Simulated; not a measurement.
# 1T-ZrS2 monolayer in a perpendicular field, part 2 of 2

Wanted: the out-of-plane response of the 1T-ZrS2 monolayer. A positive field points along +c.

Plane-wave DFT, r2SCAN-D4, built-in PAW (set soft_1); PAW set soft_1 (the session's first sound run).

So far. Step 10 (Relaxing in the field, field -0.1 V/Å): The dipole is -0.0313 e·Å, and the gap on the mesh 1.565 eV.

### 11. Response, atoms relaxed

This step: plane-wave DFT, r2SCAN-D4, built-in PAW (set soft_1); response to a field along the normal, atoms relaxed; PAW set soft_1.

The same analysis on the two relaxed runs holds the ionic part too; their mesh is coarser, so small differences from the held value can come from that.

This step gave:

* equivalent conductor thickness p/(ε₀AE): 4.808 Å

Table of dipole of the cell by applied field:

```
applied field (V/Å)  dipole of the cell (e·Å)
            -0.1000                   -0.0313
             0.1000                    0.0313
```

Local field over the applied field, running mean. From the potentials at -0.1 and 0.1 V/Å; running mean over 2.5 Å. Local field over applied field against z:

```
z (Å)  local field over applied field
  4.5                           1.000
  5.0                           0.998
  5.5                           0.994
  6.0                           0.979
  6.5                           0.933
  7.0                           0.813
  7.5                           0.692
  8.0                           0.583
  8.5                           0.494
  9.0                           0.232
  9.5                          0.0150
 10.0                          -0.132
 10.5                          -0.103
 11.0                          -0.111
 11.5                          0.0585
 12.0                           0.300
 12.5                           0.535
 13.0                           0.607
 13.5                           0.717
 14.0                           0.852
 14.5                           0.950
 15.0                           0.985
 15.5                           0.996
 16.0                           0.999
 16.5                           1.000
```

Electrons, planar mean, per unit field. Table of induced electron density by z:

z (Å), induced electron density (e/Å³ per V/Å) and a bar from the least value:
```
     4.04     0.0000 ###############
     4.44     0.0000 ###############
     4.70     0.0000 ###############
     5.09     0.0000 ###############
     5.48     0.0000 ###############
     5.74     0.0000 ###############
     6.13     0.0001 ###############
     6.52     0.0003 ###############
     6.78     0.0006 ###############
     7.18     0.0013 ################
     7.44     0.0023 #################
     7.83     0.0045 ##################
     8.22     0.0066 ####################
     8.48     0.0050 ###################
     8.87     0.0000 ###############
     9.26    -0.0026 #############
     9.52    -0.0098 ########
     9.92    -0.0212 
    10.31    -0.0046 ############
    10.57     0.0046 ##################
    10.96     0.0212 ##############################
    11.35     0.0098 ######################
    11.61     0.0026 #################
    12.00     0.0000 ###############
    12.39    -0.0050 ###########
    12.65    -0.0066 ##########
    13.05    -0.0045 ############
    13.44    -0.0023 #############
    13.70    -0.0013 ##############
    14.09    -0.0006 ###############
    14.35    -0.0003 ###############
    14.74    -0.0001 ###############
    15.13     0.0000 ###############
    15.39     0.0000 ###############
    15.79     0.0000 ###############
    16.18     0.0000 ###############
    16.44     0.0000 ###############
    16.83     0.0000 ###############
```

The induced dipole is that of a conductor 4.81 Å thick.

### 12. A changed input: magnetization = {"spin_polarized": true}

This step: plane-wave DFT, r2SCAN-D4, built-in PAW (set soft_1), but for the change named below.

A run with a changed input: it repeats the earlier run at 0.1 V/Å with magnetization to spin_polarized: true.

input.yaml reads:

```yaml
crystal:
  lattice:
    - [3.6855733273, 0.0, 0.0]
    - [-1.8427866636, 3.1918001289, 0.0]
    - [0.0, 0.0, 20.8741642621]
  atoms:
    - { symbol: S, position: [0.6666666667, 0.3333333333, 0.431154986], spin: 3.0 }
    - { symbol: Zr, position: [0.0, 0.0, 0.5], spin: 2.0 }
    - { symbol: S, position: [0.3333333333, 0.6666666667, 0.568845014], spin: 1.0 }
kpoints:
  mp_grid: { grid: [18, 18, 1] }
  band_path:
    path: [[0, 0, 0], [0.5, 0, 0], [0.33333333, 0.33333333, 0], [0, 0, 0]]
    npoints: 16
hamiltonian:
  xc: r2scan
  dispersion: d4
  pseudopotentials: { kind: paw, paw: { folder: soft_1 } }
scf:
  occupations: { method: fermi_dirac, width: 0.02585 }
  convergence: { dr2_threshold: 1.0e-10 }
efield:
  axis: 3
  dipole_correction: true
  ramp_position: 0.9401
  ramp_width: 0.1198
  amplitude: 0.1
output:
  write_potential: true
  write_density: true
  volumetric_format: npy
magnetization:
  spin_polarized: true
```

Launch:

```sh
$ dft run input.yaml --threads 4 --pin off --max-ram 6144MiB --backend cpu --events-out ev --progress --plain --runs-dir out
```

Elapsed: 46 s, on 4 threads of Arm Neoverse V2, shared host; peak memory 1.2 GiB.

This step gave:

```yaml
dipole_along_the_normal: 0.03007 e·Å
```

Deep bands are left out, so band numbers here count from the lowest band kept and differ from the log's. Electronic bands along the path, in eV, zero at the Fermi level of the run, which the smearing sets inside the gap; # counts the bands kept:

```
  point  up #5  up #6  up #7  up #8  down #5  down #6  down #7  down #8
      Γ  -0.77  -0.77   1.26   1.26    -0.77    -0.77     1.26     1.26
halfway  -1.61  -1.15   1.15   2.45    -1.61    -1.15     1.15     2.45
      M  -1.88  -1.74   0.80   2.99    -1.88    -1.74     0.80     2.99
halfway  -2.55  -1.95   1.45   2.93    -2.55    -1.95     1.45     2.93
      K  -2.54  -2.30   1.98   2.81    -2.54    -2.30     1.98     2.81
halfway  -2.26  -1.18   1.74   1.99    -2.26    -1.18     1.74     1.99
      Γ  -0.77  -0.77   1.26   1.26    -0.77    -0.77     1.26     1.26
```

```
                     quantity  this run  earlier run  difference
dipole along the normal (e·Å)   0.03007      0.03008     -8.5e-6
      gap along the path (eV)     1.565        1.565      1.5e-5
       gap on the k-mesh (eV)     1.565        1.565      4.8e-7
```

Nothing in the table moves by 0.01 in its unit (for the dipole 0.5 % and 5e-5 e·Å). The run took 19 SCF cycles against 13.

No band crosses the Fermi level on this path.

### 13. The same run with other settings

This step: plane-wave DFT, r2SCAN-D4, built-in PAW (set soft_1).

Another changed input: it repeats the earlier run at 0.1 V/Å with scf.occupations.width from 0.02585 removed and scf.occupations.method from fermi_dirac to tetrahedron.

input.yaml, the sections that differ from step 12:

```yaml
crystal:
  lattice:
    - [3.6855733273, 0.0, 0.0]
    - [-1.8427866636, 3.1918001289, 0.0]
    - [0.0, 0.0, 20.8741642621]
  atoms:
    - { symbol: S, position: [0.6666666667, 0.3333333333, 0.431154986] }
    - { symbol: Zr, position: [0.0, 0.0, 0.5] }
    - { symbol: S, position: [0.3333333333, 0.6666666667, 0.568845014] }
scf:
  occupations: { method: tetrahedron }
  convergence: { dr2_threshold: 1.0e-10 }
# kpoints, hamiltonian, efield, output: as in step 12
# magnetization: removed
```

Elapsed: 12 s, on 4 threads; peak memory 0.94 GiB; 47 s of CPU time.

Electronic bands along the path, in eV, zero at the Fermi level:

```
  point  band 9  band 10  band 11  band 12  band 13  band 14  band 15  band 16
      Γ   -2.74    -0.77     0.00     0.00     2.03     2.03     3.09     5.65
halfway   -2.48    -2.21    -0.84    -0.38     1.92     3.22     3.67     5.01
      M   -2.47    -2.18    -1.11    -0.97     1.56     3.76     4.06     6.00
halfway   -2.16    -2.12    -1.78    -1.18     2.22     3.70     3.77     5.48
      K   -3.09    -1.80    -1.77    -1.53     2.75     3.58     3.59     5.69
halfway   -2.69    -1.96    -1.49    -0.41     2.51     2.76     3.93     4.97
      Γ   -2.74    -0.77     0.00     0.00     2.03     2.03     3.09     5.65
```

```
                               quantity  this run  earlier run  difference
          dipole along the normal (e·Å)   0.03007      0.03008     -7.2e-6
                gap along the path (eV)     1.565        1.565      1.0e-6
smallest direct gap along the path (eV)     2.029        2.029      1.0e-6
                 gap on the k-mesh (eV)     1.565        1.565      5.3e-7
```

Nothing in the table moves by 0.01 in its unit (for the dipole 0.5 % and 5e-5 e·Å). The run took 12 SCF cycles against 13.

On this path the gap is indirect, 1.56 eV, with the valence top at Γ and the conduction bottom at M. The least direct gap is 2.03 eV.

### 14. What came out

- gap without field: 1.56 eV
- ionisation energy, upper face: 6.80 eV
- electron affinity, upper face: 5.24 eV
- equivalent conductor thickness, atoms held: 4.63 Å
- equivalent conductor thickness, atoms relaxed: 4.81 Å

What this shows: The induced dipole equals that of a perfect conductor 4.63 Å thick, while the outer atoms lie 2.87 Å apart; an out-of-plane ε follows only once a thickness t is chosen, by 1 − 1/ε = 4.63 Å / t. The gap stays within 0.01 eV of 1.56 eV over the fields run, up to 0.5 V/Å in size. Letting the atoms follow the field adds 0.18 Å to the equivalent conductor thickness: the ionic part of the response. Semilocal functionals give gaps that are too small, and excitons are not included. Spin-orbit coupling is left out.

[Logs are printed without paths, hosts, clocks, repeated set-up lines and the standing remarks that a program may print on its own settings, such as how far it seeks lower states.]

[Hosts, paths, dates, database ids (printed as entryN), source tags and the programs' standing remarks are cut or masked in the printed files.]

[Maps of the electrostatic potential energy from the program leave out the sawtooth potential of an applied field or a dipole correction, so their vacuum need not be flat; planar profiles and work functions include it.]
